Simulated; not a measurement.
# Calculated records

```cif
data_bisi
_symmetry_space_group_name_H-M 'P 1'
_symmetry_Int_Tables_number 1
_cell_length_a 4.1304
_cell_length_b 4.1304
_cell_length_c 36.5482
_cell_angle_alpha 90.000
_cell_angle_beta 90.000
_cell_angle_gamma 120.000
_cell_volume 539.99
loop_
_atom_site_label
_atom_site_type_symbol
_atom_site_fract_x
_atom_site_fract_y
_atom_site_fract_z
_atom_site_occupancy
I1 I 0.66667 0.33333 0.45146 1
Bi2 Bi 0.00000 0.00000 0.51137 1
S3 S 0.33333 0.66667 0.54854 1
_calc_subject 'The 1T-BiSI monolayer under a gate'
_calc_method 'plane-wave DFT, PBE-D3(BJ), built-in PAW (and 1 further level or step)'
_calc_program 'unnamed code'
_calc_settings_of_one_run 'cutoff 420 eV, 42×42×1 k-mesh, Fermi-Dirac occupations, smearing width 0.02585 eV, 1 layers, stack 1T-BiSI monolayer, gates one, above, added electrons 0, PAW set soft 2, distance from the layer to a gate 4 Å'
_calc_cost '10 runs, 12 min in all on 4 threads of Intel Xeon Platinum 8488C (Sapphire Rapids), shared host (the runs of this entry)'
_calc_notes 'Spin-orbit coupling is left out, which matters for the bands of elements this heavy.'
_calc_gap_with_uncharged_gates '1.99 eV'
_calc_gate_voltage_at_15x1e13_holes_per_cm2 '-9.76 V'
_calc_fermi_level_shift_at_15x1e13_holes_per_cm2 '-1.06 eV'
_calc_gate_voltage_at_15x1e13_electrons_per_cm2 '+9.57 V'
_calc_fermi_level_shift_at_15x1e13_electrons_per_cm2 '+1.31 eV'
_calc_total_capacitance_near_11p5x1e13_holes_per_cm2 '2.72 µF/cm²'
_calc_mean_quantum_capacitance_near_11p5x1e13_electrons_per_cm2 '153 µF/cm²'
```

[Logs are printed without paths, hosts, clocks, repeated set-up lines and the standing remarks that a program may print on its own settings, such as how far it seeks lower states.]

[Hosts, paths, dates, database ids (printed as entryN), source tags and the programs' standing remarks are cut or masked in the printed files.]

[Maps of the electrostatic potential energy from the program leave out the sawtooth potential of an applied field or a dipole correction, so their vacuum need not be flat; planar profiles and work functions include it.]
